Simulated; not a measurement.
# LiZnI3 (model cell, started as cubic perovskite with Zn in the octahedra): a soft mode frozen in

Which phase does LiZnI3 (model cell, started as cubic perovskite with Zn in the octahedra) fall into along its unstable mode, and how much energy does it gain?

Calculated with an electronic-structure code; DFT PBEsol, scalar-relativistic, plane waves, PAW; PAW set soft_1.

The structure was built from a prototype and need not be the compound's stable phase.

## (1) Starting point

Symmetry: Pm-3m, No. 221, cubic system. Conventional cell: a = 5.567 Å, b = 5.567 Å, c = 5.567 Å, α = 90.00°, β = 90.00°, γ = 90.00°. Nearest to Li lie 12 I at 3.94 Å. Nearest to Zn lie 6 I at 2.78 Å. Nearest to I lie 2 Zn at 2.78 Å. Farther neighbours and most contacts between anions are not listed.

## (2) Response at finite wavevector

The cell comes from relaxations at this level that are not shown. Stability and thermal properties need the whole zone. Linear response on a 2×2×2 q mesh gives force constants as far as a supercell of that size would.

File input.yaml:

```yaml
crystal:
  lattice:
    - [5.5671905569, 0.0, 0.0]
    - [0.0, 5.5671905569, 0.0]
    - [0.0, 0.0, 5.5671905569]
  atoms:
    - { symbol: Li, position: [0.0, 0.0, 0.0] }
    - { symbol: Zn, position: [0.5, 0.5, 0.5] }
    - { symbol: I, position: [0.5, 0.5, 0.0] }
    - { symbol: I, position: [0.5, 0.0, 0.5] }
    - { symbol: I, position: [0.0, 0.5, 0.5] }
kpoints:
  mp_grid: { grid: [6, 6, 6] }
hamiltonian:
  xc: pbesol
  pseudopotentials: { kind: paw, paw: { folder: soft_1 }, xc_functional: pbe }
scf:
  occupations: { method: methfessel_paxton, width: 0.2 }
output:
  eigenvalues: true
phonons:
  method: dfpt
  qmesh: [2, 2, 2]
  temperatures: { t_max: 1000, t_step: 50 }
  qpath:
    path:
      - [[0.0, 0.0, 0.0], [0.0, 0.5, 0.0], [0.5, 0.5, 0.0], [0.0, 0.0, 0.0], [0.5, 0.5, 0.5], [0.0, 0.5, 0.0]]
      - [[0.5, 0.5, 0.5], [0.5, 0.5, 0.0]]
    npoints: 10
```

Started as:

```bash
> dft run input.yaml --threads 4 --pin off --max-ram 16384MiB --backend cpu --events-out ev --progress --plain --runs-dir out
```

Numbers of over 12 decimals in the logs are rounded to 6 here.

Output:

```text
Engine: dft, aarch64-unknown-linux-gnu
Pseudopotentials: kind: paw
Pseudopotential: Li, paw, valence charge 3, recommended cutoff 420 eV (normal), soft_1/Li.paw
Pseudopotential: Zn, paw, valence charge 12, recommended cutoff 420 eV (normal), soft_1/Zn.paw
Pseudopotential: I, paw, valence charge 17, recommended cutoff 420 eV (normal), soft_1/I.paw
Functional definition: PBEsol
  exchange = pbesol_x
  correlation = pbesol_c
Crystal: 5 atoms, lattice volume = 172.547 Å³
Basis set: ecut = 420 eV, 3407 PW (Γ), exchange–correlation on 80×80×80 points (8 copies of the dense FFT grid, shifted against one another)
Bands: 40, of which v1, the nominal top of the filled ones, is band 33 counted from 1 (32 counted from 0)
Symmetry: 48 space group operations
k-points: 20 of 216
Non-local potential: Li, projectors of the file, l = 0: 3, l = 1: 2, l = 2: 1
Non-local potential: Zn, projectors of the file, l = 0: 2, l = 1: 2, l = 2: 3, l = 3: 1
Non-local potential: I, projectors of the file, l = 0: 2, l = 1: 2, l = 2: 2, l = 3: 1
PAW form: soft (Blöchl's): semilocal exchange-correlation on the pseudo side does not see the compensation charge
PAW frozen core: Zn, regenerated for the run's functional, and the local potential with it (the file was generated under x = pbe(κ = 0.804, μ = 0.219515), c = pbe(β = 0.066725))
PAW frozen core: I, regenerated for the run's functional, and the local potential with it (the file was generated under x = pbe(κ = 0.804, μ = 0.219515), c = pbe(β = 0.066725))
PAW one-centre angular grid: Li, 110 points (default); XC on 64 Gauss nodes
PAW one-centre angular grid: Zn, 590 points (default); XC on 64 Gauss nodes
PAW one-centre angular grid: I, 590 points (default); XC on 64 Gauss nodes
Initial density: superposition of atomic densities (chi_scale 0.1, normalization cell, long waves kept (reshape's long-wave potential 0.01 eV rms))
Initial wavefunctions: pseudopotential atomic-orbital guess
Functional: x = pbesol(κ = 0.804, μ = 0.123457), c = pbesol(β = 0.046)
SCF iter   1: F=—  HF=-25784.330012 eV  |F-HF|=—  |Δ(HF+E_count)|=         —  Δρ=5.37e-2  dr2=3.34e0  ethr=3.10e-3  ⟨swp⟩=8.1  Hψ=3713  notcnv=0
preconditioner: auto → LDOS  [metal: Δε(μ)=0.064 eV  Ē_g=10.763 eV  σ=0.200 eV  W_gap=0.26  n_scr=32 (ndim 8)  ℏωp=16.5 eV  f_vac=0.052  D(μ)=2.59/eV (n_scr^D=18)  β→1.0]
SCF iter   2: F=—  HF=-25785.750044 eV  |F-HF|=—  |Δ(HF+E_count)|=    1.42e0  S|Δr|=    0.00e0  Δρ=9.35e-2  dr2=7.86e0  ethr=3.10e-3  ⟨swp⟩=4.2  Hψ=1855  notcnv=0  defer=36  recentre
preconditioner: auto → none  [metal: Δε(μ)=0.005 eV  Ē_g=8.672 eV  σ=0.200 eV  W_gap=0.02  n_scr=32 (ndim 8)  ℏωp=16.5 eV  f_vac=0.178  D(μ)=0.82/eV (n_scr^D=0)  β→0.5]
SCF iter   3: F=—  HF=-25783.344827 eV  |F-HF|=—  |Δ(HF+E_count)|=    2.41e0  S|Δr|=    0.00e0  Δρ=1.40e-2  dr2=1.92e-1  ethr=3.10e-3  ⟨swp⟩=3.0  Hψ=1668  notcnv=0  defer=38
SCF iter   4: F=—  HF=-25783.309459 eV  |F-HF|=—  |Δ(HF+E_count)|=   3.54e-2  S|Δr|=    0.00e0  Δρ=1.68e-3  dr2=3.30e-3  ethr=2.91e-4  ⟨swp⟩=2.0  Hψ=1301  notcnv=0  defer=37
SCF iter   5: F=—  HF=-25783.316575 eV  |F-HF|=—  |Δ(HF+E_count)|=   7.12e-3  S|Δr|=    0.00e0  Δρ=1.65e-3  dr2=2.59e-3  ethr=5.01e-6  ⟨swp⟩=2.0  Hψ=1618  notcnv=0  defer=37
SCF iter   6: F=—  HF=-25783.317148 eV  |F-HF|=—  |Δ(HF+E_count)|=   5.74e-4  S|Δr|=    0.00e0  Δρ=5.30e-4  dr2=2.57e-4  ethr=3.92e-6  ⟨swp⟩=2.0  Hψ=993  notcnv=0  defer=37
SCF iter   7: F=—  HF=-25783.317075 eV  |F-HF|=—  |Δ(HF+E_count)|=   7.36e-5  S|Δr|=    0.00e0  Δρ=2.18e-4  dr2=4.21e-5  ethr=3.89e-7  ⟨swp⟩=3.0  Hψ=1510  notcnv=0  defer=37
SCF iter   8: F=—  HF=-25783.317065 eV  |F-HF|=—  |Δ(HF+E_count)|=   1.01e-5  S|Δr|=    0.00e0  Δρ=5.42e-5  dr2=2.67e-6  ethr=6.38e-8  ⟨swp⟩=2.0  Hψ=877  notcnv=0  defer=37
SCF iter   9: F=—  HF=-25783.317064 eV  |F-HF|=—  |Δ(HF+E_count)|=   1.16e-6  S|Δr|=    0.00e0  Δρ=3.74e-6  dr2=1.08e-8  ethr=4.05e-9  ⟨swp⟩=2.0  Hψ=958  notcnv=0  defer=37
SCF iter  10: F=—  HF=-25783.317064 eV  |F-HF|=—  |Δ(HF+E_count)|=   4.88e-9  S|Δr|=    0.00e0  Δρ=9.68e-7  dr2=7.65e-10  ethr=1.64e-11  ⟨swp⟩=2.1  Hψ=1153  notcnv=0  defer=37
SCF iter  11: F=-25783.317064 eV  HF=-25783.317064 eV  |F-HF|=0.00e0  |Δ(HF+E_count)|=  2.18e-10  S|Δr|=    0.00e0  Δρ=5.62e-8  dr2=4.27e-12  ethr=1.00e-12  ⟨swp⟩=14.7  Hψ=5354  notcnv=0
SCF 1 converged in 11 iterations: F = -25783.317064 eV  dr2 = 4.27e-12
  greatest PAW one-centre occupation: 0.999 electrons in one spin orbital (limit 2), on the Li atom at site 0 (counted from 0), in its partial waves of l = 0
Initial density: read from a saved state, or passed on in memory by an earlier SCF of this step, an earlier step, the calling program or the single point that the run made first
iter 1 solved again at ethr=3.66e-7 eV; its pass at ethr=3.10e-3 eV (dr2=2.41e-4 eV) is discarded
SCF iter   1: F=—  HF=-25783.317067 eV  |F-HF|=—  |Δ(HF+E_count)|=         —  Δρ=2.11e-6  dr2=4.23e-9  ethr=3.66e-7  ⟨swp⟩=3.4  Hψ=5778  notcnv=0
eigensolver tolerance schedule: the retry pair's looser diagonalisation over-reported the residual by 57024.40 of it (diagonalisation noise at an unbounded share of the residual, at the tolerance the schedule requests for it); recorded, not acted on — ethr = c·dr2/N_el stays at c = 1.0e-1
preconditioner: auto → none  [metal: Δε(μ)=0.010 eV  Ē_g=9.755 eV  σ=0.200 eV  W_gap=0.04  n_scr=32 (ndim 8)  ℏωp=16.5 eV  f_vac=0.185  D(μ)=0.80/eV (n_scr^D=0)]
SCF iter   2: F=—  HF=-25783.317064 eV  |F-HF|=—  |Δ(HF+E_count)|=   3.18e-6  S|Δr|=    0.00e0  Δρ=2.60e-6  dr2=6.18e-9  ethr=6.41e-12  ⟨swp⟩=4.0  Hψ=2320  notcnv=0
SCF iter   3: F=—  HF=-25783.317064 eV  |F-HF|=—  |Δ(HF+E_count)|=   2.32e-9  S|Δr|=    0.00e0  Δρ=8.72e-7  dr2=7.64e-10  ethr=6.41e-12  ⟨swp⟩=2.0  Hψ=984  notcnv=0
SCF iter   4: F=—  HF=-25783.317064 eV  |F-HF|=—  |Δ(HF+E_count)|=  1.75e-10  S|Δr|=    0.00e0  Δρ=6.68e-7  dr2=4.25e-10  ethr=1.16e-12  ⟨swp⟩=1.0  Hψ=800  notcnv=0
SCF iter   5: F=—  HF=-25783.317064 eV  |F-HF|=—  |Δ(HF+E_count)|=  1.27e-10  S|Δr|=    0.00e0  Δρ=3.92e-7  dr2=1.45e-10  ethr=1.00e-12  ⟨swp⟩=2.0  Hψ=872  notcnv=0
SCF iter   6: F=—  HF=-25783.317064 eV  |F-HF|=—  |Δ(HF+E_count)|=  2.55e-11  S|Δr|=    0.00e0  Δρ=2.78e-7  dr2=7.25e-11  ethr=1.00e-12  ⟨swp⟩=1.0  Hψ=800  notcnv=0
SCF iter   7: F=—  HF=-25783.317064 eV  |F-HF|=—  |Δ(HF+E_count)|=  7.28e-12  S|Δr|=    0.00e0  Δρ=1.51e-7  dr2=2.17e-11  ethr=1.00e-12  ⟨swp⟩=1.0  Hψ=800  notcnv=0
SCF iter   8: F=-25783.317064 eV  HF=-25783.317064 eV  |F-HF|=7.28e-12  |Δ(HF+E_count)|=  1.82e-11  S|Δr|=    0.00e0  Δρ=6.59e-8  dr2=3.99e-12  ethr=1.00e-12  ⟨swp⟩=5.0  Hψ=2389  notcnv=0
SCF 2 converged in 8 iterations: F = -25783.317064 eV  dr2 = 3.99e-12
phonons: the bands overlap, so this run is a metal and interpolates without the dipole-dipole term. If the crystal is really an insulator or semiconductor, its LO-TO splitting is missing
NSCF: frozen V_eff on 20 k-points
NSCF: frozen V_eff on 64 k-points
DFPT response loops at q = (0, 0, 0) (fractional): preconditioner auto → none (partly filled bands, converged f_vac=0.185); β = 0.50; Broyden in place of MSR1
NSCF: frozen V_eff on 128 k-points
DFPT response loops at q = (0, 0, -0.5) (fractional): mixed as the last ones told, above
NSCF: frozen V_eff on 128 k-points
DFPT response loops at q = (0, -0.5, -0.5) (fractional): mixed as the last ones told, above
NSCF: frozen V_eff on 128 k-points
DFPT response loops at q = (-0.5, -0.5, -0.5) (fractional): mixed as the last ones told, above
SCF converged after 11 iterations
Stability not checked: this state was not tested for a lower state beside it, because cold or Methfessel-Paxton smearing, or corrected tetrahedra, fill the levels in a way that the test cannot read (fill_not_monotonic; see scf.lower_state_search)
Free energy (F): -25783.317064 eV
Harris-Foulkes:  -25783.317064 eV  (|F-HF|=0.00e0)
Internal energy: -25783.327397 eV  (E = F + TS)
E sigma→0 (E₀):  -25783.319647 eV
Entropy (-TS):   0.010334 eV (2.067 meV/atom)
Fermi energy:    4.597404 eV
--- Per-component energies (eV) ---
  E_band       = -1288.198459
  E_kinetic    = 639.951849
  E_local      = -10081.337352  (includes V_loc(G=0)·N_el)
  E_nonlocal   = 1156.552767
  E_hartree    = 4407.557960
  E_xc         = -406.897135
  E_vxc        = -393.870856  (∫ρ·V_xc dr)
  E_paw        = -15995.067146  (= ΣΔE_a)
  E_vpaw       = -1424.603305  (= ΣTr[D̂ρ^β])
  E_aug_tail   = -0.007348  (compensation charges beyond the density's cutoff)
  E_ewald      = -5506.114756
  E_core_change = 2.033763  (= ΣΔE_core)
  E_smearing   = 0.010334  (= −TS)
  E_closure    = -0.000000  (closes the sum)
  Σ components = -25783.317064   (vs F -25783.317064, Δ=0.00e0)
--- Band table (eV; the first three rows and the last of 20) ---
  k-point 0: bands = [... 29 lower, 3.5454, 3.5574, 3.8946, 3.8946, 3.8946, 6.7995, 9.9800, 9.9800, ... 3 higher]
  k-point 1: bands = [... 29 lower, 3.4542, 3.4620, 3.8294, 3.8294, 4.5610, 7.1818, 9.7294, 10.2065, ... 3 higher]
  k-point 2: bands = [... 29 lower, 3.1740, 3.3073, 3.7950, 3.7950, 5.7894, 7.9540, 9.0257, 10.0031, ... 3 higher]
  k-point 19: bands = [... 29 lower, 4.2202, 4.6050, 4.6050, 4.6050, 6.8220, 8.5023, 8.5023, 8.5023, ... 3 higher]
--- Phonons (Γ-DFPT): 4 representative perturbations + reference (Σ response iterations 15) ---
  ASR residual: 7.040e-5 → 0.000e0 eV/Å²; symmetrization residual: 8.932e-6 eV/Å²
  ASR residual per site (eV/Å²): 3.60e-6 7.04e-5 6.55e-5 6.55e-5 6.55e-5
  Γ frequencies (cm⁻¹): -170.64 -170.64 -170.64 -27.15 -27.15 -27.15 -16.89 -16.89 -16.89 0.00 0.00 0.00 111.71 111.71 111.71
--- Phonons (arbitrary-q DFPT): 4 irreducible q on the 2×2×2 mesh ---
  q = [0.0000, 0.0000, 0.0000] (star 1, of the zone-centre solve; hermiticity 4.55e-6, symmetrization 3.41e-11): -170.64 -170.64 -170.64 -27.15 -27.15 -27.15 -16.89 -16.89 -16.89 -0.00 0.00 0.00 111.71 111.71 111.71
  q = [0.0000, 0.0000, -0.5000] (star 3, 9 solved perturbations in 504 linear systems a pass and spin channel, the states on 64 of 216 k-point pairs; hermiticity 3.00e-6, symmetrization 2.62e-11): -161.87 -161.87 -106.10 -31.57 -30.41 -30.41 23.03 23.03 24.11 24.11 28.34 111.82 111.82 112.69 124.68
  q = [0.0000, -0.5000, -0.5000] (star 3, 9 solved perturbations in 504 linear systems a pass and spin channel, the states on 64 of 216 k-point pairs; hermiticity 3.03e-6, symmetrization 1.34e-12): -149.25 -149.25 -149.22 -65.45 -32.46 -14.34 -14.34 31.39 33.01 33.01 56.75 113.67 129.45 133.80 133.80
  q = [-0.5000, -0.5000, -0.5000] (star 1, 4 solved perturbations in 184 linear systems a pass and spin channel, the states on 64 of 216 k-point pairs; hermiticity 1.41e-7, symmetrization 2.12e-11): -169.32 -169.32 -169.32 -65.63 -65.63 -65.63 -38.16 -38.16 63.31 63.31 63.31 136.17 136.17 136.17 143.80
  sum rule: each row above includes the acoustic sum rule's correction from the zone centre's row sums; it moved no ω² by more than (0.54 cm⁻¹)²
  mesh force constants: q→R imaginary residual 4.35e-18; ASR residual 7.040e-5 → 0.000e0 eV/Å²; symmetrization residual 6.217e-15 eV/Å²
  interpolated dispersion: 62 rows × 15 modes
  density of states and harmonic sums: on the 12×12×12 q-mesh, interpolated from the force constants of a 2×2×2 supercell (no non-analytic term)
  largest difference from the sums on the solved wave vectors: F 2.23e-1 eV, S 3.11e-4 and C_V 8.78e-5 eV/K
  zero-point energy: 0.040588 eV/cell   skipped modes (ω ≤ 0): 555, of them read as no rigid motion or as one in doubt: 552 (6.354e0 modes/cell left out, lowest -170.64 cm⁻¹)   left out of the sums: 4.24e-1 of the cell's modes: C_V's classical limit lies that fraction below 3 k_B per atom; for a crystal, a wire or a layer, F and S can be off by more, and a phonons.interpolated_qmesh denser along its periods is the remedy for the sampling
```

It took 5.2 min on 4 threads of Arm Neoverse V1, shared host; peak memory 1.5 GiB.

The column dr2 measures how far the density is from self-consistency, as an energy; F and HF (Harris–Foulkes) agree once it is small.

This step gave:

```yaml
volume_per_atom: 34.51 Å³
gap_on_the_k_mesh: 0 eV
sum_rule_residual_before_enforcement: 7.04e-5 eV/Å²
lowest_frequency_on_the_path: -170.6 cm⁻¹
point_group: m-3m
highest_frequency_on_the_path_or_at_a_solved_wavevector: 144.3 cm⁻¹
highest_optical_mode_at_the_zone_centre_no_lo_to_term: 111.7 cm⁻¹
lowest_optical_zone_centre_mode: -170.6 cm⁻¹
lowest_mode_on_the_q_mesh_acoustic_modes_at_gamma_apart: -170.6 cm⁻¹
```

Frequencies (cm⁻¹) solved at each irreducible wavevector; negative means imaginary. Frequencies by wavevector, by row:

```tsv
q in reciprocal lattice units	star	mode 1	mode 2	mode 3	mode 4	mode 13	mode 14	mode 15
0 0 0	1	-170.6	-170.6	-170.6	-27.1	111.7	111.7	111.7
0 0 -0.5	3	-161.9	-161.9	-106.1	-31.6	111.8	112.7	124.7
0 -0.5 -0.5	3	-149.2	-149.2	-149.2	-65.5	129.4	133.8	133.8
-0.5 -0.5 -0.5	1	-169.3	-169.3	-169.3	-65.6	136.2	136.2	143.8
```

Interpolated from a 2×2×2 q mesh. The phonon branches at the labelled points (cm⁻¹):

```tsv
point	branch 1	branch 2	branch 3	branch 4	branch 12	branch 13	branch 14	branch 15
Γ	-171	-171	-171	-27	0	112	112	112
halfway	-166	-166	-142	-29	80	112	112	117
X	-162	-162	-106	-32	112	112	113	125
halfway	-156	-156	-131	-54	100	113	129	130
M	-149	-149	-149	-65	114	130	134	134
halfway	-161	-151	-147	-47	88	107	112	127
Γ	-171	-171	-171	-27	0	112	112	112
halfway	-154	-154	-152	-50	95	107	107	137
R	-169	-169	-169	-66	136	136	136	144
halfway	-158	-157	-146	-57	102	107	132	140
X	-162	-162	-106	-32	112	112	113	125
jump to R	-169	-169	-169	-66	136	136	136	144
halfway	-160	-159	-159	-66	105	135	135	142
M	-149	-149	-149	-65	114	130	134	134
```

Symmetry leaves 4 wavevectors to solve. The lowest mode among them, the acoustic zeros apart, lies at Γ and is imaginary, 170.6i cm⁻¹, so the energy falls along it.

## (3) The mode frozen in, largest atomic shift 0 Å

The mode followed lies at Γ with frequency 170.6i cm⁻¹ and is 3-fold degenerate, the softest among the wavevectors solved. At small amplitude the distorted cell has space group no. 38 by a symmetry search on the positions. The undistorted cell that holds it gives the zero of energy on the same k mesh.

input.yaml, the sections that differ from step 2:

```yaml
output:
  forces: true
  stress: true
  eigenvalues: true
# crystal, kpoints, hamiltonian, scf: as in step 2
# phonons: removed
```

Output:

```text
[...]
Crystal: 5 atoms, lattice volume = 172.547 Å³
Basis set: ecut = 420 eV, 3407 PW (Γ), exchange–correlation on 80×80×80 points (8 copies of the dense FFT grid, shifted against one another)
Bands: 40, of which v1, the nominal top of the filled ones, is band 33 counted from 1 (32 counted from 0)
Symmetry: 48 space group operations
[...]
k-points: 20 of 216
[...]
k-point 0: bands = [... 29 lower, 3.5454, 3.5575, 3.8946, 3.8946, 3.8946, 6.7995, 9.9800, 9.9800, ... 3 higher]
  k-point 1: bands = [... 29 lower, 3.4542, 3.4620, 3.8293, 3.8293, 4.5610, 7.1818, 9.7294, 10.2064, ... 3 higher]
  k-point 2: bands = [... 29 lower, 3.1739, 3.3073, 3.7950, 3.7950, 5.7894, 7.9540, 9.0257, 10.0031, ... 3 higher]
  k-point 19: bands = [... 29 lower, 4.2202, 4.6050, 4.6050, 4.6050, 6.8220, 8.5023, 8.5023, 8.5023, ... 3 higher]
[key lines of the parts left out:]
SCF converged after 9 iterations
Free energy (F): -25783.317064 eV
Fermi energy:    4.597394 eV
P = ⅓ Tr σ = -0.0023 GPa (-0.023 kbar)
```

Wall time 2.7 s (4 threads); peak memory 0.52 GiB.

This step gave:

- pressure: -0.002280 GPa
- energy from the undistorted cell: 0 meV/atom

The run ends at a pressure of 0.00 GPa.

## (4) The mode frozen in, largest atomic shift 0.6 Å

The atoms are moved along the unstable eigenvector, the largest shift by 0.6 Å, with the cell fixed.

input.yaml, the sections that differ from step 3:

```yaml
crystal:
  lattice:
    - [5.5671905569, 0.0, 0.0]
    - [0.0, 5.5671905569, 0.0]
    - [0.0, 0.0, 5.5671905569]
  atoms:
    - { symbol: Li, position: [0.0, -0.0762079301, -0.0762079301] }
    - { symbol: Zn, position: [0.5, 0.4992281312, 0.4992281312] }
    - { symbol: I, position: [0.5, 0.502347575, -0.0001299221] }
    - { symbol: I, position: [0.5, -0.0001299221, 0.502347575] }
    - { symbol: I, position: [0.0, 0.502347575, 0.502347575] }
# kpoints, hamiltonian, scf, output: as in step 3
```

Output:

```text
[...]
Crystal: 5 atoms, lattice volume = 172.547 Å³
Basis set: ecut = 420 eV, 3407 PW (Γ), exchange–correlation on 80×80×80 points (8 copies of the dense FFT grid, shifted against one another)
Bands: 40, of which v1, the nominal top of the filled ones, is band 33 counted from 1 (32 counted from 0)
Symmetry: 4 space group operations
[...]
k-points: 52 of 216 (time reversal used)
[...]
k-point 0: bands = [... 29 lower, 3.5007, 3.5055, 3.8443, 3.8476, 3.8678, 6.9527, 9.5443, 9.8323, ... 3 higher]
  k-point 1: bands = [... 29 lower, 3.4045, 3.4223, 3.7638, 3.7787, 4.5385, 7.3157, 9.5134, 9.9624, ... 3 higher]
  k-point 2: bands = [... 29 lower, 3.1566, 3.2449, 3.7070, 3.7420, 5.7746, 8.0524, 9.0561, 10.0020, ... 3 higher]
  k-point 51: bands = [... 29 lower, 4.1783, 4.5104, 4.5564, 4.5792, 7.0019, 8.4226, 8.4386, 8.4703, ... 3 higher]
[key lines of the parts left out:]
SCF converged after 10 iterations
Free energy (F): -25783.446264 eV
Fermi energy:    4.550929 eV
P = ⅓ Tr σ = 0.0642 GPa (0.642 kbar)
```

It took 12 s on 4 threads; peak memory 0.59 GiB.

Numbers from this step:

```
pressure                         : 0.06425 GPa
energy from the undistorted cell : -25.80 meV/atom
```

The energy, extrapolated to zero smearing, is -25.80 meV/atom against the undistorted cell.

The run ends at a pressure of 0.06 GPa, with forces up to 0.38 eV/Å.

## (5) Energy along the mode, all amplitudes (two of the runs are shown above)

An imaginary frequency means negative curvature, so the energy should fall and then rise again as anharmonic terms take over.

This step gave:

```
depth at the lowest point sampled  : 25.80 meV/atom
largest atomic shift at that point : 0.6 Å
```

Energy from the parent against largest atomic shift:

```tsv
largest atomic shift (Å)	energy from the parent (meV/atom)
0.000	0
0.040	-0.123
0.080	-0.491
0.140	-1.50
0.220	-3.69
0.320	-7.73
0.450	-15.0
0.600	-25.8
```

Displacement at unit largest shift by atom:

```tsv
atom	x (Å)	y (Å)	z (Å)	size
Li1	0.000	-0.707	-0.707	1.000
Zn2	0.000	-0.007	-0.007	0.010
I3	0.000	0.022	-0.001	0.022
I4	0.000	-0.001	0.022	0.022
I5	0.000	0.022	0.022	0.031
```

The lowest of the steps tried is the last one, at 0.6 Å, 25.8 meV/atom below the parent; the bottom of the well need not coincide with a step.

(Part 1 of 3 ends here.)

[Logs are printed without paths, hosts, clocks, repeated set-up lines and the standing remarks that a program may print on its own settings, such as how far it seeks lower states.]

[Hosts, paths, dates, database ids (printed as entryN), source tags and the programs' standing remarks are cut or masked in the printed files.]
